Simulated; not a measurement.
# Stack of F-SiC-H chair under Ta2NF2 MXene, upper layer turned by 180° in a perpendicular field, part 2 of 4

Aim: how the stack of F-SiC-H chair under Ta2NF2 MXene, upper layer turned by 180° screens a field along its normal, and what the field does to its bands. A positive field points along +c.

Plane-wave DFT, PBE-D3(BJ), built-in PAW.

So far. Step 2 (Relaxing the slab): The lattice constant a goes from 3.120 to 3.216 Å.

### Step 3. Single point, field 0, start network

A sawtooth potential applies the field, turning back in the middle of the vacuum. With the dipole correction the typed value is the field outside the slab. The induced dipole is small, so the SCF threshold is tight.

The cell differs from the one that the last finished run ended in (c 52.354 → 28.281 Å).

The input, input.yaml:

```yaml
crystal:
  lattice:
    - [3.2163925428, 0.0, 0.0]
    - [-1.6081962714, 2.7854776506, 0.0]
    - [0.0, 0.0, 28.2813214441]
  atoms:
    - { symbol: H, position: [0.6666666667, 0.3333333333, 0.3182312403] }
    - { symbol: C, position: [0.6666666667, 0.3333333333, 0.357479549] }
    - { symbol: Si, position: [0.3333333333, 0.6666666667, 0.3761601081] }
    - { symbol: F, position: [0.3333333333, 0.6666666667, 0.4329147305] }
    - { symbol: F, position: [0.0, 0.0, 0.5144770706] }
    - { symbol: Ta, position: [0.6666666667, 0.3333333333, 0.5615877397] }
    - { symbol: "N", position: [0.3333333333, 0.6666666667, 0.5977335622] }
    - { symbol: Ta, position: [0.0, 0.0, 0.63345557] }
    - { symbol: F, position: [0.6666666667, 0.3333333333, 0.6817687597] }
kpoints:
  mp_grid: { grid: [18, 18, 1] }
  band_path:
    path: [[0, 0, 0], [0.5, 0, 0], [0.33333333, 0.33333333, 0], [0, 0, 0]]
    npoints: 16
hamiltonian:
  xc: pbe
  dispersion: d3bj
scf:
  occupations: { method: fermi_dirac, width: 0.05 }
  convergence: { dr2_threshold: 1.0e-10 }
efield:
  axis: 3
  dipole_correction: true
  ramp_position: 0.97
  ramp_width: 0.06
  amplitude: 0
output:
  dos: { projected: true, e_range: [-6, 5] }
  bader: true
  write_potential: true
  write_density: true
  volumetric_format: npy
  elf: true
```

Launch:

```console
$ dft run input.yaml --threads 4 --pin off --max-ram 6144MiB --backend cpu --events-out ev --progress --plain --runs-dir out
```

Numbers of over 12 decimals in the logs are rounded to 6 here.

Output:

```text
[...]
Crystal: 9 atoms, lattice volume = 253.378 Å³
Basis set: ecut = 420 eV, 5027 PW (Γ)
Bands: 40, of which v1, the nominal top of the filled ones, is band 31 counted from 1 (30 counted from 0)
Symmetry: 6 space group operations
[...]
k-points: 37 of 324 (time reversal used)
[...]
SCF iter   1: F=—  HF=-23581.353971 eV  |F-HF|=—  |Δ(HF+E_count)|=         —  Δρ=6.85e-3  dr2=6.50e-1  ethr=1.77e-3  p=-0.045 e·Å  D=-3.24e-2 V/Å  ΔV_dip=0.92 eV  dr2_dipole=1.63e-1  V_vac-E_F(+/−)=4.01/3.09 eV  ⟨swp⟩=8.9  Hψ=7674  notcnv=0  defer=7
efield: sawtooth ramp at fractional position 0.9700 (set: `efield.ramp_position`, or a place that a band, a saddle search or an elastic batch's reference lends), width 0.0600; the density the first Hamiltonian is built on has a dipole p = -0.045 e·Å; the dipole correction subtracts the counter field D = -3.24e-2 V/Å, which shifts the + side's vacuum level by +0.92 eV against the − side's; the planar-averaged density in the ramp window peaks in size at 1.6e-5 e/Å³
[...]
SCF iter   2: F=—  HF=-23587.242316 eV  |F-HF|=—  |Δ(HF+E_count)|=    5.89e0  Δρ=4.65e-2  dr2=3.55e2  ethr=1.07e-3  p=-0.365 e·Å  D=-2.61e-1 V/Å  ΔV_dip=7.38 eV  dr2_dipole=2.44e2  V_vac-E_F(+/−)=5.80/-1.58 eV  ⟨swp⟩=8.2  Hψ=4258  notcnv=0  defer=123  recentre
[...]
SCF iter  23: F=-23581.201691 eV  HF=-23581.201691 eV  |F-HF|=3.27e-11  |Δ(HF+E_count)|=  1.02e-10  Δρ=8.36e-8  dr2=3.75e-11  ethr=1.00e-12  p=-0.092 e·Å  D=-6.56e-2 V/Å  ΔV_dip=1.85 eV  dr2_dipole=1.16e-11  V_vac-E_F(+/−)=3.44/1.58 eV  ⟨swp⟩=12.8  Hψ=5698  notcnv=0
SCF 1 converged in 23 iterations: F = -23581.201691 eV  dr2 = 3.75e-11
[...]
NSCF: frozen V_eff on 49 k-points
efield: sawtooth ramp at fractional position 0.9700 (kept from the solve that this one continues, or follows in the run), width 0.0600; the density the first Hamiltonian is built on has a dipole p = -0.092 e·Å; the dipole correction subtracts the counter field D = -6.56e-2 V/Å, which shifts the + side's vacuum level by +1.85 eV against the − side's; the planar-averaged density in the ramp window peaks in size at 9.6e-6 e/Å³
[...]
SCF converged after 23 iterations
Free energy (F): -23581.201691 eV
[...]
Internal energy: -23581.188453 eV  (E = F + TS)
E sigma→0 (E₀):  -23581.195072 eV
Entropy (-TS):   -0.013238 eV (-1.471 meV/atom)
Fermi energy:    3.626296 eV
Dipole field:    D = -0.065578 V/Å  (p = -0.091826 e·Å, saw-weighted, corrected)
Work function:   Φ+ = 3.4376 eV   Φ− = 1.5829 eV
Levels:          The Fermi level and band energies are counted from a zero that moves with the ramp; work functions are not
[...]
--- Band table (eV; the first three rows and the last of 37) ---
  k-point 0: bands = [... 27 lower, -0.5053, 1.1232, 1.1232, 2.8975, 3.4848, 3.5703, 4.1991, 4.3635, ... 5 higher]
  k-point 1: bands = [... 27 lower, -0.5582, 1.0200, 1.1902, 2.9623, 3.5990, 3.6857, 4.1803, 4.5326, ... 5 higher]
  k-point 2: bands = [... 27 lower, -0.7025, 0.7768, 1.3857, 3.0533, 3.7818, 4.0347, 4.1915, 4.4970, ... 5 higher]
  k-point 36: bands = [... 27 lower, -2.9485, 1.8387, 1.8823, 1.9384, 5.5584, 5.6110, 5.6245, 6.2284, ... 5 higher]
--- Bader charges: 9 sites ---
  site symbol  charge [e]  shift [e]
     0      H      0.0077     0.0071
     1      C     -2.0479     0.0055
     2     Si      2.8552     0.0150
     3      F     -0.8487     0.0024
     4      F     -0.7663     0.0011
     5     Ta      1.6808     0.0000
     6      N     -1.7694     0.0024
     7     Ta      1.6671     0.0001
     8      F     -0.7785     0.0012
  estimated error of the sums over rays = 8.0e-4 e
```

Wall time 47 s (4 threads of Intel Xeon Platinum 8488C (Sapphire Rapids), shared host); peak memory 0.86 GiB.

Numbers from this step:

```yaml
energy_at_zero_smearing: -23581.1951 eV
work_function_upper_face: 3.438 eV
work_function_lower_face: 1.583 eV
dipole_along_the_normal: -0.09183 e·Å
step_between_the_vacuum_levels: 1.855 eV
```

Running mean over a fixed 2.5 Å (it still follows the layers) of the planar mean; the ramp of the sawtooth is left out. Table of electron's electrostatic potential energy less the Fermi level by z:

```
z (Å)  electron's electrostatic potential energy less the Fermi level (eV)
    4                                                                 1.56
    5                                                                 1.52
    6                                                                 1.43
    7                                                                 1.19
    8                                                                0.148
    9                                                                -3.96
   10                                                                -9.98
   11                                                                -10.2
   12                                                                -3.71
   13                                                               0.0116
   14                                                                -1.77
   15                                                                -9.68
   16                                                                -14.2
   17                                                                -16.4
   18                                                                -13.6
   19                                                                -8.08
   20                                                               -0.732
   21                                                                 3.04
   22                                                                 3.43
   23                                                                 3.44
   24                                                                 3.44
   25                                                                 3.44
```

The density of states has structure finer than the step of the table below, so its rows give means over 0.2 eV, whole bins alone (the curve runs from -6 to 1.64 eV). Peaks (eV: height): -0.57: 4.19, 0.40: 6.13, 0.56: 8.61, 0.89: 4.51, 1.33: 10.6, 1.39: 9.38, 1.53: 10.7.

Table of density of states by energy, zero at the Fermi level; means over each step:

```
energy (eV)  density of states (states/eV a cell)
       -5.8                                  1.03
       -5.6                                  1.14
       -5.4                                  1.59
       -5.2                                  1.06
       -5.0                                 0.857
       -4.8                                 0.719
       -4.6                                 0.625
       -4.4                                 0.624
       -4.2                                  1.29
       -4.0                                  1.02
       -3.8                                  1.08
       -3.6                                  1.22
       -3.4                                  1.47
       -3.2                                  1.88
       -3.0                                  1.04
       -2.8                                 0.662
       -2.6                                 0.451
       -2.4                                 0.549
       -2.2                                  1.05
       -2.0                                  1.91
       -1.8                                  1.30
       -1.6                                  1.10
       -1.4                                 0.874
       -1.2                                 0.804
       -1.0                                 0.832
       -0.8                                 0.790
       -0.6                                  2.57
       -0.4                                  1.53
       -0.2                                  1.35
        0.0                                  1.82
        0.2                                  2.05
        0.4                                  4.47
        0.6                                  4.21
        0.8                                  2.62
        1.0                                  3.23
        1.2                                  4.11
        1.4                                  7.91
```

Projected DOS per atom over height of the atomic layer and energy from the Fermi level. Layers: H C Si F F Ta N Ta F from below.

Values in states/eV, 22 rows by 9 columns, each cell a mean:
```
0.16 0.27 0.87 0.06 0.23 2.64 0.23 2.68 0.23
0.07 0.21 0.58 0.04 0.10 1.00 0.12 1.04 0.11
0.10 0.22 0.53 0.03 0.08 0.64 0.12 0.70 0.08
0.09 0.16 0.35 0.02 0.10 1.34 0.34 1.39 0.11
0.08 0.06 0.07 0.01 0.03 0.63 0.14 0.63 0.04
0.00 0.00 0.00 0.00 0.04 0.58 0.09 0.60 0.04
0.00 0.00 0.00 0.00 0.05 0.84 0.11 0.85 0.06
0.00 0.00 0.00 0.00 0.03 0.34 0.04 0.34 0.03
0.00 0.00 0.00 0.00 0.03 0.37 0.03 0.37 0.03
0.00 0.00 0.00 0.00 0.04 0.51 0.03 0.51 0.04
0.00 0.00 0.00 0.00 0.05 0.76 0.03 0.76 0.05
0.00 0.00 0.00 0.00 0.01 0.28 0.01 0.28 0.01
0.00 0.00 0.00 0.00 0.02 0.25 0.02 0.25 0.02
0.00 0.00 0.00 0.00 0.06 0.50 0.04 0.50 0.06
0.00 0.00 0.00 0.00 0.09 0.68 0.05 0.68 0.09
0.00 0.00 0.00 0.00 0.06 0.48 0.02 0.48 0.06
0.00 0.14 0.02 0.01 0.05 0.43 0.01 0.42 0.04
0.00 0.46 0.08 0.03 0.01 0.04 0.00 0.04 0.00
0.00 0.53 0.12 0.05 0.00 0.00 0.00 0.00 0.00
0.00 0.69 0.19 0.11 0.00 0.00 0.00 0.00 0.00
0.00 0.89 0.28 0.20 0.00 0.00 0.00 0.00 0.00
0.00 0.60 0.19 0.20 0.00 0.00 0.00 0.00 0.00
```
Columns: height of the atomic layer (Å) from 9 to 19.3 (not evenly spaced); rows upwards: energy from the Fermi level (eV) from -5.96 to 1.6.

Electronic bands along the path, in eV, zero at the Fermi level:

```
  point  band 28  band 29  band 30  band 31  band 32  band 33  band 34  band 35
      Γ    -4.13    -2.50    -2.50    -0.73    -0.14    -0.06     0.57     0.74
halfway    -4.86    -3.59    -1.30    -0.73     0.54     0.92     1.24     1.32
      M    -5.38    -4.32     0.19     0.41     0.47     1.13     1.51     2.19
halfway    -6.31    -3.52    -0.69    -0.40     1.51     1.75     1.89     2.22
      K    -6.57    -1.79    -1.74    -1.69     1.93     1.98     2.00     2.60
halfway    -5.51    -3.22    -2.17     0.22     0.78     1.22     1.38     1.54
      Γ    -4.13    -2.50    -2.50    -0.73    -0.14    -0.06     0.57     0.74
```

Valence density in the ca plane at fractional y = 0.333, with atoms of H and C and Ta and F within 0.2 Å of it. It is the smooth field of the valence electrons, not physical close to the nuclei.

Ten steps, logarithmic in the rise over the least value, from '0' (0 e/Å³) to '9' (11 e/Å³), each cell a mean:
```
00001234443111000001124565333222344200000000
00013455553200000000136777532223687510000000
00014556654200000000137777632224799620000000
00012445553200000000136777532223687410000000
00001223443111100001123555333222343200000000
00000012332112210001222233333432211000000000
00000011222122220012222223344443110000000000
00000012332112210001222233333432211000000000
```
Columns run along c (16.0 Å, from fractional 0.26 to 0.82 of the cell), rows up along a (3.2 Å). Atoms in or near the plane, at fractional coordinates: H at (0.32, 0.67), C at (0.36, 0.67), Ta at (0.56, 0.67), F at (0.68, 0.67).

ELF in the ca plane at fractional y = 0.333, with atoms of H and C and Ta and F within 0.2 Å of it. It is the smooth field of the valence electrons, not physical close to the nuclei.

Ten even steps from '0' (0.02 × 1e-1) to '9' (9.96 × 1e-1), each cell a mean:
```
00012231000013666678851011000011145422321136
00012221000037999746751000000001465552331267
00012321000038999712651000000002661363331376
00012221000027998756751000000001465652321267
00012232000003565678841112000011134422321125
00012332100000011356531344200233111234212211
00012332100000000234322455300344211344223310
00012332100000012467631244200233111134212211
```
Columns run along c (16.0 Å, from fractional 0.12 to 0.69 of the cell), rows up along a (3.2 Å). Atoms in or near the plane, at fractional coordinates: H at (0.32, 0.67), C at (0.36, 0.67), Ta at (0.56, 0.67), F at (0.68, 0.67).

Electrostatic potential energy in the ca plane at fractional y = 0.333, with atoms of H and C and Ta and F within 0.2 Å of it. With pseudopotentials it is smooth inside the atoms' cores, unlike the true potential.

Ten even steps from '0' (-49 eV) to '9' (7 eV), each cell a mean:
```
99999999999999999877889999999998753468888888
99999999999999866412689999999998510026888872
99999999999999713200489999999997400016899850
99999999999999877523789999999998510036888873
99999999999999999877889999999998754468887888
99999999999999999987788999999999887888766788
99999999999999999987778999999999988888765678
99999999999999999988788999999999887788766788
```
Columns run along c (16.0 Å, from fractional 0.12 to 0.69 of the cell; values clipped at the 3rd and 97th percentile), rows up along a (3.2 Å). Atoms in or near the plane, at fractional coordinates: H at (0.32, 0.67), C at (0.36, 0.67), Ta at (0.56, 0.67), F at (0.68, 0.67).

The work function of the upper face is 3.44 eV.

### Step 4. Single point, field 0.03 V/Å

Changes to input.yaml since step 3:

```diff
@@ -31,6 +31,4 @@
   ramp_width: 0.06
-  amplitude: 0
+  amplitude: 0.03
 output:
-  dos: { projected: true, e_range: [-6, 5] }
-  bader: true
   write_potential: true
@@ -38,2 +36 @@
   volumetric_format: npy
-  elf: true
```

Output:

```text
[...]
Crystal: 9 atoms, lattice volume = 253.378 Å³
Basis set: ecut = 420 eV, 5027 PW (Γ)
Bands: 40, of which v1, the nominal top of the filled ones, is band 31 counted from 1 (30 counted from 0)
Symmetry: 6 space group operations
[...]
k-points: 37 of 324 (time reversal used)
[...]
k-point 0: bands = [... 27 lower, -0.5244, 1.0903, 1.0903, 2.8672, 3.4528, 3.5320, 4.1696, 4.3427, ... 5 higher]
  k-point 1: bands = [... 27 lower, -0.5773, 0.9872, 1.1574, 2.9316, 3.5606, 3.6536, 4.1505, 4.5128, ... 5 higher]
  k-point 2: bands = [... 27 lower, -0.7216, 0.7441, 1.3529, 3.0215, 3.7419, 4.0034, 4.1631, 4.4667, ... 5 higher]
  k-point 36: bands = [... 27 lower, -2.9688, 1.8064, 1.8496, 1.9063, 5.5262, 5.5794, 5.5927, 6.2099, ... 5 higher]
[key lines of the parts left out:]
SCF converged after 32 iterations
Free energy (F): -23581.199265 eV
Fermi energy:    3.592638 eV
Dipole field:    D = -0.049895 V/Å  (p = -0.069866 e·Å, saw-weighted, corrected)
```

Elapsed: 26 s, on 4 threads; peak memory 0.85 GiB; 1.7 min of CPU time.

The dipole is -0.0699 e·Å, 0.0220 e·Å from its value without field.

### Step 5. Atoms held, field -0.03 V/Å

Changes to input.yaml since step 4:

```diff
@@ -31,3 +31,3 @@
   ramp_width: 0.06
-  amplitude: 0.03
+  amplitude: -0.03
 output:
```

Output:

```text
[...]
Crystal: 9 atoms, lattice volume = 253.378 Å³
Basis set: ecut = 420 eV, 5027 PW (Γ)
Bands: 40, of which v1, the nominal top of the filled ones, is band 31 counted from 1 (30 counted from 0)
Symmetry: 6 space group operations
[...]
k-points: 37 of 324 (time reversal used)
[...]
k-point 0: bands = [... 27 lower, -0.4871, 1.1551, 1.1551, 2.9269, 3.5156, 3.6082, 4.2274, 4.3836, ... 5 higher]
  k-point 1: bands = [... 27 lower, -0.5400, 1.0518, 1.2221, 2.9920, 3.6363, 3.7172, 4.2092, 4.5515, ... 5 higher]
  k-point 2: bands = [... 27 lower, -0.6842, 0.8084, 1.4176, 3.0840, 3.8210, 4.0649, 4.2188, 4.5262, ... 5 higher]
  k-point 36: bands = [... 27 lower, -2.9292, 1.8699, 1.9140, 1.9695, 5.5896, 5.6416, 5.6554, 6.2460, ... 5 higher]
[key lines of the parts left out:]
SCF converged after 33 iterations
Free energy (F): -23581.204772 eV
Fermi energy:    3.658962 eV
Dipole field:    D = -0.081099 V/Å  (p = -0.113559 e·Å, saw-weighted, corrected)
```

Run time: 26 s. Hardware: 4 threads; peak memory 0.85 GiB; 99 s of CPU time.

The dipole is -0.114 e·Å, -0.0217 e·Å from its value without field.

### Step 6. Atoms held, field 0.15 V/Å

Changes to input.yaml since step 5:

```diff
@@ -29,5 +29,5 @@
   dipole_correction: true
-  ramp_position: 0.97
-  ramp_width: 0.06
-  amplitude: -0.03
+  ramp_position: 0.9388
+  ramp_width: 0.1315
+  amplitude: 0.15
 output:
```

Output:

```text
[...]
Crystal: 9 atoms, lattice volume = 253.378 Å³
Basis set: ecut = 420 eV, 5027 PW (Γ)
Bands: 40, of which v1, the nominal top of the filled ones, is band 31 counted from 1 (30 counted from 0)
Symmetry: 6 space group operations
[...]
k-points: 37 of 324 (time reversal used)
[...]
k-point 0: bands = [... 27 lower, -0.6256, 0.9359, 0.9359, 2.7227, 3.2981, 3.3617, 4.0273, 4.2343, ... 5 higher]
  k-point 1: bands = [... 27 lower, -0.6786, 0.8332, 1.0030, 2.7855, 3.3837, 3.5048, 4.0077, 4.4077, ... 5 higher]
  k-point 2: bands = [... 27 lower, -0.8230, 0.5907, 1.1986, 2.8716, 3.5618, 3.8550, 4.0263, 4.3226, ... 5 higher]
  k-point 36: bands = [... 27 lower, -3.0748, 1.6545, 1.6959, 1.7550, 5.3745, 5.4302, 5.4423, 6.1106, ... 5 higher]
[key lines of the parts left out:]
SCF converged after 27 iterations
Free energy (F): -23581.196130 eV
Fermi energy:    3.434945 eV
Dipole field:    D = 0.013518 V/Å  (p = 0.018929 e·Å, saw-weighted, corrected)
```

The job ended after 24 s (4 threads; peak memory 0.86 GiB; 95 s of CPU time).

The dipole is 0.0189 e·Å, 0.111 e·Å from its value without field.

### Step 7. Single point, field 0.25 V/Å

Changes to input.yaml since step 6:

```diff
@@ -31,3 +31,3 @@
   ramp_width: 0.1315
-  amplitude: 0.15
+  amplitude: 0.25
 output:
```

Output:

```text
[...]
Crystal: 9 atoms, lattice volume = 253.378 Å³
Basis set: ecut = 420 eV, 5027 PW (Γ)
Bands: 40, of which v1, the nominal top of the filled ones, is band 31 counted from 1 (30 counted from 0)
Symmetry: 6 space group operations
[...]
k-points: 37 of 324 (time reversal used)
[...]
k-point 0: bands = [... 27 lower, -0.7177, 0.8080, 0.8080, 2.6026, 3.1637, 3.2287, 3.9076, 4.1316, ... 5 higher]
  k-point 1: bands = [... 27 lower, -0.7707, 0.7057, 0.8752, 2.6642, 3.2376, 3.3829, 3.8885, 4.3054, ... 5 higher]
  k-point 2: bands = [... 27 lower, -0.9152, 0.4637, 1.0709, 2.7473, 3.4146, 3.7316, 3.9121, 4.2017, ... 5 higher]
  k-point 36: bands = [... 27 lower, -3.1700, 1.5289, 1.5686, 1.6298, 5.2488, 5.3066, 5.3177, 6.0204, ... 5 higher]
[key lines of the parts left out:]
SCF converged after 36 iterations
Free energy (F): -23581.201834 eV
Fermi energy:    3.304289 eV
Dipole field:    D = 0.068199 V/Å  (p = 0.095496 e·Å, saw-weighted, corrected)
```

Run time: 29 s. Hardware: 4 threads; peak memory 0.86 GiB.

The dipole is 0.0955 e·Å, 0.187 e·Å from its value without field.

[end of part 2 of 4]

[Logs are printed without paths, hosts, clocks, repeated set-up lines and the standing remarks that a program may print on its own settings, such as how far it seeks lower states.]

[Hosts, paths, dates, database ids (printed as entryN), source tags and the programs' standing remarks are cut or masked in the printed files.]

[Maps of the electrostatic potential energy from the program leave out the sawtooth potential of an applied field or a dipole correction, so their vacuum need not be flat; planar profiles and work functions include it.]

[The density of states shown here was stored with 400 of the rows of the run's finer table, so its peaks can read low, often by over a quarter, or be missed, and its means over a window can be off by a tenth or more.]
